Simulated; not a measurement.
**Co2CuSe2, from a guessed structure to a relaxed one**

The structure is tetragonal, space group I4/mmm (No. 139). The conventional cell has a = 3.493 Å, b = 3.493 Å, c = 12.427 Å, α = 90.00°, β = 90.00°, γ = 90.00°. Nearest to Se lie 4 Co at 2.31 Å and 4 Cu at 2.94 Å. Cu has 8 Se at 2.94 Å nearest. Nearest to Co lie 4 Se at 2.31 Å and 4 Co at 2.47 Å. Farther neighbours and most contacts between anions are not listed.

```xyz
5
Lattice="-1.7466 1.7466 6.2134 1.7466 -1.7466 6.2134 1.7466 1.7466 -6.2134" Properties=species:S:1:pos:R:3 pbc="T T T"
Se    0.0000    0.0000    7.8132
Se    0.0000    0.0000    4.6135
Cu    0.0000    0.0000    0.0000
Co    1.7466    0.0000    3.1067
Co    0.0000    1.7466    3.1067
```

| Quantity | Value |
| --- | --- |
| method | DFT, PBEsol, plane-wave PAW, files of the set soft_1, scalar-relativistic, ferromagnetic start, cell and ions relaxed at zero pressure; PAW set soft_1 |
| program | unnamed code |
| settings | cutoff 420 eV, 11×11×11 k-mesh, Fermi-Dirac occupations, smearing width 0.05 eV, collinear spin, PAW set soft 1, starting moments 0 0 0.6 2 2 μB |
| cost | 1 run, 2.4 min in all on 4 threads of Arm Neoverse V1, shared host (the runs of this entry) |
| notes | The program’s warnings: seeded moment not kept. |
| space group, relaxed | I4/mmm |
| conventional cell | a = 3.493, b = 3.493, c = 12.427 Å; α = 90.0°, β = 90.0°, γ = 90.0° |
| volume per atom | 15.16 Å³ (guess 15.71) |
| total moment | 0.00 μB in the cell of 5 atoms |

Co2CuSe2 relaxes to I4/mmm with a = 3.493, b = 3.493 and c = 12.427 Å. The guessed volume was 4 % too large.

[Logs are printed without paths, hosts, clocks, repeated set-up lines and the standing remarks that a program may print on its own settings, such as how far it seeks lower states.]

[Hosts, paths, dates, database ids (printed as entryN), source tags and the programs' standing remarks are cut or masked in the printed files.]
